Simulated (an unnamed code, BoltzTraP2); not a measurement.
## How the level of theory moves the band edges of CsCuBr2 (invented, CuAu-ordered zincblende type): cost of one run

unnamed code; DFT PBE, spin-orbit coupling, plane waves, PAW. The cell holds 4 atoms.

The input, input.yaml:

```yaml
crystal:
  lattice:
    - [4.644885591, 0.0, 0.0]
    - [0.0, 4.644885591, 0.0]
    - [0.0, 0.0, 7.2366186843]
  atoms:
    - { symbol: Cs, position: [0.0, 0.0, 0.0] }
    - { symbol: Cu, position: [0.5, 0.5, 0.5] }
    - { symbol: Br, position: [0.0, 0.5, 0.3530669792] }
    - { symbol: Br, position: [0.5, 0.0, 0.6469330208] }
kpoints:
  mp_grid: { grid: [6, 6, 4] }
hamiltonian:
  xc: pbe
  pseudopotentials: { kind: paw_fr }
scf:
  occupations: { method: gaussian, width: 0.01 }
output:
  forces: true
  stress: true
  eigenvalues: true
  populations: true
magnetization:
  noncollinear: true
  spin_orbit: true
```

The run is started by

```sh
$ dft run input.yaml --threads 2 --pin off --max-ram 5120MiB --backend cpu --events-out ev --progress --plain --runs-dir out
```

The cutoff in use is 420 eV. For reference, a run of the same kind (4 atoms, 30 k-points, 26 bands and 3,057 plane waves; 7 SCF cycles) took 6.2 s and 0.41 GiB on the same hardware.

What time and memory should one allow on 2 threads of Arm Neoverse V2, shared host?

A cutoff of 420 eV is a sphere of radius 10.5 Å⁻¹, so a cell of 156 Å³ holds about V·G³/6π² = 3,051 plane waves. Symmetry cuts the 6×6×4 mesh from 144 to 30 points. The run has 30 k-points, 52 bands, 3,057 plane waves and two-component spinors. Taking the work of a cycle as k-points × spins × bands × plane waves, that is 4 times the reference, or 25 s at the reference's 7 cycles. The run needed 11 SCF cycles, which makes it about 39 s. One copy of the wavefunctions takes 0.14 GiB at 16 bytes a coefficient, against 0.036 GiB in the reference; grids, projectors and work arrays come on top. Measured: about 44 s, with a peak of 0.94 GiB. The estimate holds within 25 %.

[Launcher and loader lines and one remark on files are left out of these logs.]

[Logs are printed without paths, hosts, clocks, repeated set-up lines and the standing remarks that a program may print on its own settings, such as how far it seeks lower states.]

[Hosts, paths, dates, database ids (printed as entryN), source tags and the programs' standing remarks are cut or masked in the printed files.]
